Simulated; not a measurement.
# Is NbNiSn in the AlB2 type a stable metal?

The plan: relax NbNiSn in the AlB2 type, check its phonons, and, if the lattice is stable, compute its Eliashberg function and ρ(T).

Main program and level: unnamed code; DFT LDA, scalar-relativistic, plane waves, PAW; PAW set soft_1.

The structure was built from a prototype and need not be the compound's stable phase.

### 1. Set-up

It takes space group P-6m2 (No. 187, hexagonal). The conventional cell has a = 3.946 Å, b = 3.946 Å, c = 4.143 Å, α = 90.00°, β = 90.00°, γ = 120.00°. Nearest to Nb lie 6 Sn at 3.08 Å and 6 Ni at 3.08 Å. Nearest to Sn lie 3 Ni at 2.28 Å and 6 Nb at 3.08 Å. Nearest to Ni lie 3 Sn at 2.28 Å and 6 Nb at 3.08 Å. Farther neighbours are not listed.

### 2. Relaxing cell and atoms

The structure is brought to rest under this functional.

File input.yaml:

```yaml
crystal:
  lattice:
    - [3.94601, 0.0, 0.0]
    - [-1.97301, 3.41735, 0.0]
    - [0.0, 0.0, 4.14331]
  atoms:
    - { symbol: Nb, position: [0.0, 0.0, 0.0] }
    - { symbol: Sn, position: [0.33333333, 0.66666667, 0.5] }
    - { symbol: Ni, position: [0.66666667, 0.33333333, 0.5] }
kpoints:
  mp_grid: { grid: [9, 9, 8] }
hamiltonian:
  xc: lda
  pseudopotentials: { kind: paw, paw: { folder: soft_1 }, xc_functional: pbe }
scf:
  occupations: { method: gaussian, width: 0.1 }
output:
  forces: true
  stress: true
  eigenvalues: true
relax:
  adjacent_minimum: "off"
  f_tol: 0.005
  max_steps: 80
  cell: { stress_tol: 0.05 }
```

Started as:

```
$ dft run input.yaml --threads 4 --pin off --max-ram 12288MiB --backend cpu --events-out ev --progress --plain --runs-dir out
```

Numbers of over 12 decimals in the logs are rounded to 6 here.

The log of the run:

```text
Engine: dft, aarch64-unknown-linux-gnu
Pseudopotentials: kind: paw
Pseudopotential: Nb, paw, valence charge 13, recommended cutoff 420 eV (normal), soft_1/Nb.paw
Pseudopotential: Sn, paw, valence charge 14, recommended cutoff 420 eV (normal), soft_1/Sn.paw
Pseudopotential: Ni, paw, valence charge 18, recommended cutoff 420 eV (normal), soft_1/Ni.paw
Functional definition: SPW92
  exchange = slater_x
  correlation = pw_c
Crystal: 3 atoms, lattice volume = 55.872 Å³
Basis set: ecut = 420 eV, 1105 PW (Γ)
Bands: 27, of which v1, the nominal top of the filled ones, is band 23 counted from 1 (22 counted from 0)
Symmetry: 12 space group operations
Space group: P-6m2 (ITA 187), of the structure as read, at distance tolerance 3.8e-5 Å
k-points: 60 of 648 (time reversal used)
Non-local potential: Nb, projectors of the file, l = 0: 3, l = 1: 2, l = 2: 2, l = 3: 1
Non-local potential: Sn, projectors of the file, l = 0: 2, l = 1: 2, l = 2: 2, l = 3: 1
Non-local potential: Ni, projectors of the file, l = 0: 3, l = 1: 2, l = 2: 3, l = 3: 1
PAW form: soft (Blöchl's): semilocal exchange-correlation on the pseudo side does not see the compensation charge
PAW frozen core: Nb, regenerated for the run's functional, and the local potential with it (the file was generated under x = pbe(κ = 0.804, μ = 0.219515), c = pbe(β = 0.066725))
PAW frozen core: Sn, regenerated for the run's functional, and the local potential with it (the file was generated under x = pbe(κ = 0.804, μ = 0.219515), c = pbe(β = 0.066725))
PAW frozen core: Ni, regenerated for the run's functional, and the local potential with it (the file was generated under x = pbe(κ = 0.804, μ = 0.219515), c = pbe(β = 0.066725))
PAW one-centre angular grid: Nb, 590 points (default); XC on 64 Gauss nodes
PAW one-centre angular grid: Sn, 590 points (default); XC on 64 Gauss nodes
PAW one-centre angular grid: Ni, 590 points (default); XC on 64 Gauss nodes
Initial density: superposition of atomic densities (chi_scale 0.1, normalization cell, long waves kept (reshape's long-wave potential 0.00 eV rms))
Initial wavefunctions: pseudopotential atomic-orbital guess
Functional: x = slater, c = lda
SCF iter   1: F=—  HF=-16097.802681 eV  |F-HF|=—  |Δ(HF+E_count)|=         —  Δρ=1.55e-1  dr2=2.06e1  ethr=3.10e-3  ⟨swp⟩=5.9  Hψ=6688  notcnv=0
preconditioner: auto → Kerker (q_TF=auto, 2.632 Å⁻¹)  [metal: Δε(μ)=0.014 eV  Ē_g=12.012 eV  σ=0.100 eV  W_gap=0.08  n_scr=20 (ndim 8)  ℏωp=26.8 eV  f_vac=0.000  D(μ)=1.30/eV (n_scr^D=8)]
SCF iter   2: F=—  HF=-16096.892025 eV  |F-HF|=—  |Δ(HF+E_count)|=   9.11e-1  Δρ=2.87e-1  dr2=2.93e1  ethr=3.10e-3  ⟨swp⟩=4.0  Hψ=4262  notcnv=0  defer=12
SCF iter   3: F=—  HF=-16095.027776 eV  |F-HF|=—  |Δ(HF+E_count)|=    1.86e0  Δρ=5.71e-2  dr2=1.84e0  ethr=3.10e-3  ⟨swp⟩=2.7  Hψ=3806  notcnv=0  defer=1
SCF iter   4: F=—  HF=-16094.800165 eV  |F-HF|=—  |Δ(HF+E_count)|=   2.28e-1  Δρ=1.15e-1  dr2=4.71e0  ethr=3.10e-3  ⟨swp⟩=2.0  Hψ=2370  notcnv=0  defer=5  recentre
SCF iter   5: F=—  HF=-16094.535659 eV  |F-HF|=—  |Δ(HF+E_count)|=   2.65e-1  Δρ=4.86e-2  dr2=1.33e0  ethr=3.10e-3  ⟨swp⟩=2.0  Hψ=2372  notcnv=0  defer=6
SCF iter   6: F=—  HF=-16094.462594 eV  |F-HF|=—  |Δ(HF+E_count)|=   7.31e-2  Δρ=6.81e-3  dr2=4.49e-2  ethr=2.95e-3  ⟨swp⟩=2.0  Hψ=2263  notcnv=0  defer=4
SCF iter   7: F=—  HF=-16094.458209 eV  |F-HF|=—  |Δ(HF+E_count)|=   4.39e-3  Δρ=3.35e-3  dr2=7.25e-3  ethr=9.98e-5  ⟨swp⟩=1.4  Hψ=1737  notcnv=0  defer=3
SCF iter   8: F=—  HF=-16094.457806 eV  |F-HF|=—  |Δ(HF+E_count)|=   4.02e-4  Δρ=3.73e-4  dr2=1.20e-4  ethr=1.61e-5  ⟨swp⟩=1.7  Hψ=1707  notcnv=0  defer=3
SCF iter   9: F=—  HF=-16094.457802 eV  |F-HF|=—  |Δ(HF+E_count)|=   4.03e-6  Δρ=6.77e-4  dr2=2.83e-4  ethr=2.67e-7  ⟨swp⟩=2.0  Hψ=2182  notcnv=0  defer=3
SCF iter  10: F=—  HF=-16094.457781 eV  |F-HF|=—  |Δ(HF+E_count)|=   2.07e-5  Δρ=2.03e-4  dr2=2.55e-5  ethr=2.67e-7  ⟨swp⟩=1.6  Hψ=1667  notcnv=0  defer=3
SCF iter  11: F=—  HF=-16094.457785 eV  |F-HF|=—  |Δ(HF+E_count)|=   3.55e-6  Δρ=3.43e-5  dr2=8.05e-7  ethr=5.66e-8  ⟨swp⟩=1.1  Hψ=1627  notcnv=0  defer=3
SCF iter  12: F=-16094.457785 eV  HF=-16094.457785 eV  |F-HF|=5.94e-9  |Δ(HF+E_count)|=   6.37e-9  Δρ=3.51e-6  dr2=8.03e-9  ethr=2.22e-10  ⟨swp⟩=4.2  Hψ=6917  notcnv=0
SCF 1 converged in 12 iterations: F = -16094.457785 eV  dr2 = 8.03e-9
  greatest PAW one-centre occupation: 1.001 electrons in one spin orbital (limit 2), on the Ni atom at site 2 (counted from 0), in its partial waves of l = 1
relax step   1: F+E_penalty+E_count = -16094.45778478 eV  Δ(F+E_penalty+E_count) = +0.000e0 eV  max|allowed force component| = 1.542e-16 eV/Å  Δτ_max = 0.0000 Å  P = -7.257 GPa  Ω = 55.872 Å³  (12 SCF iters, dr2 threshold 1.00e-7 eV, accepted)
Crystal: 3 atoms, lattice volume = 53.508 Å³
Basis set: ecut = 420 eV, 1057 PW (Γ)
Initial density: handed on by an earlier stage of this run
Initial wavefunctions: those handed on with the density
iter 1 solved again at ethr=3.97e-5 eV; its pass at ethr=3.10e-3 eV (dr2=1.78e-2 eV) is discarded
SCF iter   1: F=—  HF=-16094.866514 eV  |F-HF|=—  |Δ(HF+E_count)|=         —  Δρ=4.60e-3  dr2=1.79e-2  ethr=3.97e-5  ⟨swp⟩=1.9  Hψ=9855  notcnv=0
preconditioner: auto → Kerker (q_TF=auto, 2.651 Å⁻¹)  [metal: Δε(μ)=0.025 eV  Ē_g=11.072 eV  σ=0.100 eV  W_gap=0.14  n_scr=20 (ndim 8)  ℏωp=27.3 eV  f_vac=0.000  D(μ)=2.35/eV (n_scr^D=20)]
SCF iter   2: F=—  HF=-16094.863953 eV  |F-HF|=—  |Δ(HF+E_count)|=   2.56e-3  Δρ=2.88e-3  dr2=7.98e-3  ethr=3.97e-5  ⟨swp⟩=1.0  Hψ=1622  notcnv=0
SCF iter   3: F=—  HF=-16094.862266 eV  |F-HF|=—  |Δ(HF+E_count)|=   1.69e-3  Δρ=4.84e-4  dr2=2.25e-4  ethr=1.77e-5  ⟨swp⟩=2.0  Hψ=2064  notcnv=0
SCF iter   4: F=—  HF=-16094.862189 eV  |F-HF|=—  |Δ(HF+E_count)|=   7.68e-5  Δρ=1.89e-4  dr2=3.48e-5  ethr=5.00e-7  ⟨swp⟩=2.0  Hψ=2712  notcnv=0
SCF iter   5: F=—  HF=-16094.862179 eV  |F-HF|=—  |Δ(HF+E_count)|=   1.02e-5  Δρ=1.51e-4  dr2=9.73e-6  ethr=7.73e-8  ⟨swp⟩=2.0  Hψ=2545  notcnv=0
SCF iter   6: F=—  HF=-16094.862178 eV  |F-HF|=—  |Δ(HF+E_count)|=   1.16e-6  Δρ=2.90e-5  dr2=3.16e-7  ethr=2.16e-8  ⟨swp⟩=2.0  Hψ=2367  notcnv=0
SCF iter   7: F=-16094.862178 eV  HF=-16094.862178 eV  |F-HF|=2.45e-8  |Δ(HF+E_count)|=   5.85e-8  Δρ=7.32e-6  dr2=2.46e-8  ethr=6.67e-10  ⟨swp⟩=6.8  Hψ=7456  notcnv=0
SCF 2 converged in 7 iterations: F = -16094.862178 eV  dr2 = 2.46e-8
[...]
relax step   6: F+E_penalty+E_count = -16095.93398760 eV  Δ(F+E_penalty+E_count) = -1.787e-1 eV  max|allowed force component| = 2.498e-16 eV/Å  Δτ_max = 0.0000 Å  P = +2.542 GPa  Ω = 47.229 Å³  energy of the carried Pulay correction = +1.448e-3 eV  (7 SCF iters, dr2 threshold 3.00e-7 eV, accepted)
relax step   7: F+E_penalty+E_count = -16095.96500144 eV  Δ(F+E_penalty+E_count) = -3.101e-2 eV  max|allowed force component| = 9.869e-17 eV/Å  Δτ_max = 0.0000 Å  P = -1.601 GPa  Ω = 47.712 Å³  energy of the carried Pulay correction = +1.378e-3 eV  (7 SCF iters, dr2 threshold 3.00e-7 eV, accepted)
relax step   8: F+E_penalty+E_count = -16095.99353078 eV  Δ(F+E_penalty+E_count) = -2.853e-2 eV  max|allowed force component| = 3.146e-16 eV/Å  Δτ_max = 0.0000 Å  P = -0.765 GPa  Ω = 47.673 Å³  energy of the carried Pulay correction = +1.379e-3 eV  (8 SCF iters, dr2 threshold 3.00e-7 eV, accepted)
relax step   9: F+E_penalty+E_count = -16095.99459498 eV  Δ(F+E_penalty+E_count) = -1.064e-3 eV  max|allowed force component| = 2.529e-16 eV/Å  Δτ_max = 0.0000 Å  P = +0.042 GPa  Ω = 47.435 Å³  energy of the carried Pulay correction = +1.421e-3 eV  (6 SCF iters, dr2 threshold 3.00e-7 eV, accepted)
relax step  10: F+E_penalty+E_count = -16095.99459915 eV  Δ(F+E_penalty+E_count) = -4.170e-6 eV  max|allowed force component| = 1.241e-16 eV/Å  Δτ_max = 0.0000 Å  P = +0.003 GPa  Ω = 47.443 Å³  energy of the carried Pulay correction = +1.420e-3 eV  (6 SCF iters, dr2 threshold 1.27e-8 eV, accepted)
relax step  11: F+E_penalty+E_count = -16095.99726999 eV  Δ(F+E_penalty+E_count) = -2.671e-3 eV  max|allowed force component| = 1.974e-16 eV/Å  Δτ_max = 0.0000 Å  P = +0.158 GPa  Ω = 47.443 Å³  stress off target by 2.40e-1 GPa  SCF on the basis re-selected at this cell (its energy is not comparable with the rows above)  (8 SCF iters)
relax step  12: F+E_penalty+E_count = -16095.99731613 eV  Δ(F+E_penalty+E_count) = -4.614e-5 eV  max|allowed force component| = 9.252e-17 eV/Å  Δτ_max = 0.0000 Å  P = +0.002 GPa  Ω = 47.477 Å³  energy of the carried Pulay correction = -6.447e-6 eV  (6 SCF iters, dr2 threshold 1.44e-7 eV, accepted)
iter 1 solved again at ethr=6.48e-8 eV; its pass at ethr=3.10e-3 eV (dr2=2.92e-5 eV) is discarded
SCF iter   1: F=—  HF=-16095.997299 eV  |F-HF|=—  |Δ(HF+E_count)|=         —  Δρ=1.67e-6  dr2=1.23e-9  ethr=6.48e-8  ⟨swp⟩=3.8  Hψ=11560  notcnv=0
eigensolver tolerance schedule: the retry pair's looser diagonalisation over-reported the residual by 23694.12 of it (diagonalisation noise at 0.98 of the residual, at the tolerance the schedule requests for it); recorded, not acted on — ethr = c·dr2/N_el stays at c = 1.0e-1
preconditioner: auto → Kerker (q_TF=auto, 2.704 Å⁻¹)  [metal: Δε(μ)=0.046 eV  Ē_g=15.432 eV  σ=0.100 eV  W_gap=0.25  n_scr=20 (ndim 8)  ℏωp=31.9 eV  f_vac=0.000  D(μ)=2.54/eV (n_scr^D=26)]
SCF iter   2: F=—  HF=-16095.997322 eV  |F-HF|=—  |Δ(HF+E_count)|=   2.26e-5  Δρ=2.48e-6  dr2=1.72e-9  ethr=2.74e-12  ⟨swp⟩=3.2  Hψ=4109  notcnv=0
SCF iter   3: F=—  HF=-16095.997322 eV  |F-HF|=—  |Δ(HF+E_count)|=  1.38e-10  Δρ=5.80e-7  dr2=2.05e-10  ethr=2.74e-12  ⟨swp⟩=2.0  Hψ=1925  notcnv=0
SCF iter   4: F=—  HF=-16095.997322 eV  |F-HF|=—  |Δ(HF+E_count)|=  6.55e-11  Δρ=1.81e-7  dr2=3.03e-11  ethr=1.00e-12  ⟨swp⟩=1.0  Hψ=1620  notcnv=0
iter 5 did not close the SCF: its close was put off for the readings that it lacked (scf_convergence_deferred on its scf_iter line)
SCF iter   5: F=-16095.997322 eV  HF=-16095.997322 eV  |F-HF|=1.82e-12  |Δ(HF+E_count)|=  9.09e-12  Δρ=8.46e-8  dr2=4.54e-12  ethr=1.00e-12  ⟨swp⟩=1.0  Hψ=1620  notcnv=0
iter 6 did not close the SCF: its close was put off for the readings that it lacked (scf_convergence_deferred on its scf_iter line)
SCF iter   6: F=-16095.997322 eV  HF=-16095.997322 eV  |F-HF|=3.64e-12  |Δ(HF+E_count)|=  1.82e-12  Δρ=2.55e-8  dr2=4.55e-13  ethr=1.00e-12  ⟨swp⟩=1.0  Hψ=1620  notcnv=0
iter 7 did not close the SCF: its close was put off for the readings that it lacked (scf_convergence_deferred on its scf_iter line)
SCF iter   7: F=-16095.997322 eV  HF=-16095.997322 eV  |F-HF|=0.00e0  |Δ(HF+E_count)|=  3.64e-12  Δρ=1.28e-8  dr2=6.45e-14  ethr=1.00e-12  ⟨swp⟩=1.0  Hψ=1620  notcnv=0
iter 8 did not close the SCF: its close was put off for the readings that it lacked (scf_convergence_deferred on its scf_iter line)
SCF iter   8: F=-16095.997322 eV  HF=-16095.997322 eV  |F-HF|=3.64e-12  |Δ(HF+E_count)|=  3.64e-12  Δρ=4.41e-9  dr2=9.49e-15  ethr=1.00e-12  ⟨swp⟩=1.0  Hψ=1620  notcnv=0
SCF iter   9: F=-16095.997322 eV  HF=-16095.997322 eV  |F-HF|=1.82e-12  |Δ(HF+E_count)|=  3.64e-12  Δρ=1.53e-9  dr2=4.17e-16  ethr=1.00e-12  ⟨swp⟩=3.0  Hψ=5451  notcnv=0
SCF 13 converged in 9 iterations: F = -16095.997322 eV  dr2 = 4.17e-16
relax step  13: F+E_penalty+E_count = -16095.99732162 eV  Δ(F+E_penalty+E_count) = -5.488e-6 eV  max|allowed force component| = 9.869e-17 eV/Å  Δτ_max = 0.0000 Å  P = +0.002 GPa  Ω = 47.477 Å³  stress off target by 5.73e-3 GPa  SCF on the basis re-selected at this cell (its energy is not comparable with the rows above)  (9 SCF iters)
basis re-selected at this cell: Δ(F+E_penalty+E_count) = -5.488e-6 eV, ΔP = +0.000 GPa vs the last step (what re-selecting the basis moved, of the pressure what is left beyond the Pulay correction that the steps carried, after the strain that the cell walked since its last selection, with what the two solves' SCF thresholds leave and, on support functions, any second-order correction that the steps lacked; it is no m [...]
SCF converged after 9 iterations
Free energy (F): -16095.997322 eV
Harris-Foulkes:  -16095.997322 eV  (|F-HF|=1.82e-12)
Internal energy: -16095.984607 eV  (E = F + TS)
E sigma→0 (E₀):  -16095.990964 eV
Entropy (-TS):   -0.012715 eV (-4.238 meV/atom)
Fermi energy:    17.598953 eV
--- Per-component energies (eV) ---
  E_band       = -364.039542
  E_kinetic    = 889.227774
  E_local      = -4731.780963  (includes V_loc(G=0)·N_el)
  E_nonlocal   = 138.026383
  E_hartree    = 2410.296965
  E_xc         = -404.319936
  E_vxc        = -430.244651  (∫ρ·V_xc dr)
  E_paw        = -8792.207945  (= ΣΔE_a)
  E_vpaw       = -1049.863142  (= ΣTr[D̂ρ^β])
  E_aug_tail   = 0.001125  (compensation charges beyond the density's cutoff)
  E_ewald      = -5606.512717
  E_core_change = 1.284706  (= ΣΔE_core)
  E_smearing   = -0.012715  (= −TS)
  E_closure    = -0.000000  (closes the sum)
  Σ components = -16095.997322   (vs F -16095.997322, Δ=0.00e0)
--- Forces (eV/Å), atoms counted from 1 ---
  atom   1  Nb     0.00000000     0.00000000    -0.00000000
  atom   2  Sn     0.00000000     0.00000000    -0.00000000
  atom   3  Ni    -0.00000000    -0.00000000     0.00000000
  max |Σ_I F_I| component: 4.57e-17 eV/Å
--- Stress (GPa, compression-positive) ---
        0.005572      -0.000000      -0.000000
       -0.000000       0.005572      -0.000000
       -0.000000      -0.000000      -0.005730
  P = ⅓ Tr σ = 0.0018 GPa (0.018 kbar)
--- Band table (eV; the first three rows and the last of 60) ---
  k-point 0: bands = [... 19 lower, 15.9276, 15.9276, 16.0575, 19.3871, 19.3871, 19.6940, 21.6457, 21.6457]
  k-point 1: bands = [... 19 lower, 16.1670, 16.1670, 16.3963, 18.7286, 18.7286, 19.8039, 21.2729, 22.5997]
  k-point 2: bands = [... 19 lower, 16.6599, 16.6599, 16.9887, 17.9795, 17.9795, 19.6608, 20.1884, 22.6010]
  k-point 59: bands = [... 19 lower, 15.7936, 16.0646, 16.3062, 16.9222, 19.3502, 20.0007, 20.2459, 20.2776]
--- Relaxed structure (11 steps of the walk, 11 accepted, 2 SCFs on fresh bases) ---
  F+E_penalty+E_count = -16095.99732162 eV   max|allowed force component| = 9.869e-17 eV/Å   (the final SCF, on the basis selected at the relaxed cell)
  cell:  # Å, volume = 47.4773 Å³
    - [4.272697, 3.1257410459560983e-6, -1.4050830731985482e-17]
    - [-2.136351, 3.700263, 7.025424267909018e-18]
    - [-1.47533594870774e-17, 0, 3.002973]
  atoms:
    - { symbol: Nb, position: [0, 0, 0] }
    - { symbol: Sn, position: [0.333333, 0.666667, 0.5] }
    - { symbol: Ni, position: [0.666667, 0.333333, 0.5] }
```

Elapsed: 40 s, on 4 threads of Arm Neoverse V2, shared host; peak memory 0.47 GiB; 2.2 min of CPU time.

This run has no spin polarisation, although Ni can carry a moment.

Relaxation path:

```csv
step,energy less that of the first step (eV),largest force component (eV/Å),pressure (GPa),volume (Å³)
1,0.0000,0.0000,-7.26,55.87
2,-0.4044,0.0000,-4.60,53.51
3,-0.7618,0.0000,-3.58,51.89
4,-1.0371,0.0000,-0.82,49.96
5,-1.2975,0.0000,-1.39,49.05
6,-1.4762,0.0000,2.54,47.23
7,-1.5072,0.0000,-1.60,47.71
8,-1.5357,0.0000,-0.77,47.67
9,-1.5368,0.0000,0.04,47.44
10,-1.5368,0.0000,0.00,47.44
11*,-1.5395,0.0000,0.16,47.44
12,-1.5395,0.0000,0.00,47.48
13*,-1.5395,0.0000,0.00,47.48
```

Relaxation steps marked * repeat the geometry before them on a plane-wave basis chosen anew for their cell, so energy and pressure can jump there.

Forces are held to the 12 operations that the run works with; a distortion that breaks them can't arise in this run.

```csv
cell as run,before,after,change
a (Å),3.946,4.273,+8.3 %
b (Å),3.946,4.273,+8.3 %
c (Å),4.143,3.003,-27.5 %
volume (Å³/atom),18.62,15.83,-15.0 %
```

The relaxed structure:

```xyz
3
Lattice="4.2727 0.0000 0.0000 -2.1364 3.7003 0.0000 0.0000 0.0000 3.0030" Properties=species:S:1:pos:R:3 pbc="T T T"
Nb    0.0000    0.0000    0.0000
Sn    0.0000    2.4668    1.5015
Ni    2.1363    1.2334    1.5015
```

Numbers from this step:

```yaml
pressure: 0.001805 GPa
volume_per_atom: 15.83 Å³/atom
metallic_on_mesh: yes
gap_on_the_k_mesh: 0 eV
```

The largest force is now zero by symmetry and the largest stress component 0.0057 GPa.

### 3. Relaxation

The relaxation is repeated from the new cell as a check.

input.yaml, the sections that differ from step 2:

```yaml
crystal:
  lattice:
    - [4.2726972794, 3.1257e-06, 0.0]
    - [-2.1363513467, 3.7002628238, 0.0]
    - [0.0, 0.0, 3.0029730519]
  atoms:
    - { symbol: Nb, position: [0.0, 0.0, 0.0] }
    - { symbol: Sn, position: [0.3333333333, 0.6666666667, 0.5] }
    - { symbol: Ni, position: [0.6666666667, 0.3333333333, 0.5] }
kpoints:
  mp_grid: { grid: [9, 9, 10] }
# hamiltonian, scf, output, relax: as in step 2
```

The log of the run:

```text
[the first part of the log is left out]
  E_paw        = -8792.196737  (= ΣΔE_a)
  E_vpaw       = -1049.841705  (= ΣTr[D̂ρ^β])
  E_aug_tail   = 0.001125  (compensation charges beyond the density's cutoff)
  E_ewald      = -5606.512717
  E_core_change = 1.284706  (= ΣΔE_core)
  E_smearing   = -0.013610  (= −TS)
  E_closure    = 0.000000  (closes the sum)
  Σ components = -16095.996802   (vs F -16095.996802, Δ=0.00e0)
[...]
--- Stress (GPa, compression-positive) ---
       -0.021973       0.000000       0.000000
       -0.000000      -0.021973       0.000000
        0.000000       0.000000      -0.008031
  P = ⅓ Tr σ = -0.0173 GPa (-0.173 kbar)
--- Band table (eV; the first three rows and the last of 72) ---
[...]
--- Relaxed structure (1 steps of the walk, 1 accepted, 1 SCFs on fresh bases) ---
[...]
cell:  # Å, volume = 47.4773 Å³
    - [4.272697, 3.1257371788962587e-6, 0.0]
    - [-2.136351, 3.700263, 0.0]
    - [0.0, 0.0, 3.0029730519]
  atoms:
    - { symbol: Nb, position: [0.0, 0.0, 0.0] }
    - { symbol: Sn, position: [0.333333, 0.666667, 0.5] }
    - { symbol: Ni, position: [0.666667, 0.333333, 0.5] }
```

Run time: 6.7 s. Hardware: 4 threads; peak memory 0.45 GiB; 22 s of CPU time.

Little changed from the start: no atom moved by 0.005 Å and no cell edge by 0.1 %.

Numbers from this step:

```
pressure : -0.01733 GPa
```

The largest force is now zero by symmetry and the largest stress component 0.022 GPa.

[end of part 1 of 2]

[Logs are printed without paths, hosts, clocks, repeated set-up lines and the standing remarks that a program may print on its own settings, such as how far it seeks lower states.]

[Hosts, paths, dates, database ids (printed as entryN), source tags and the programs' standing remarks are cut or masked in the printed files.]
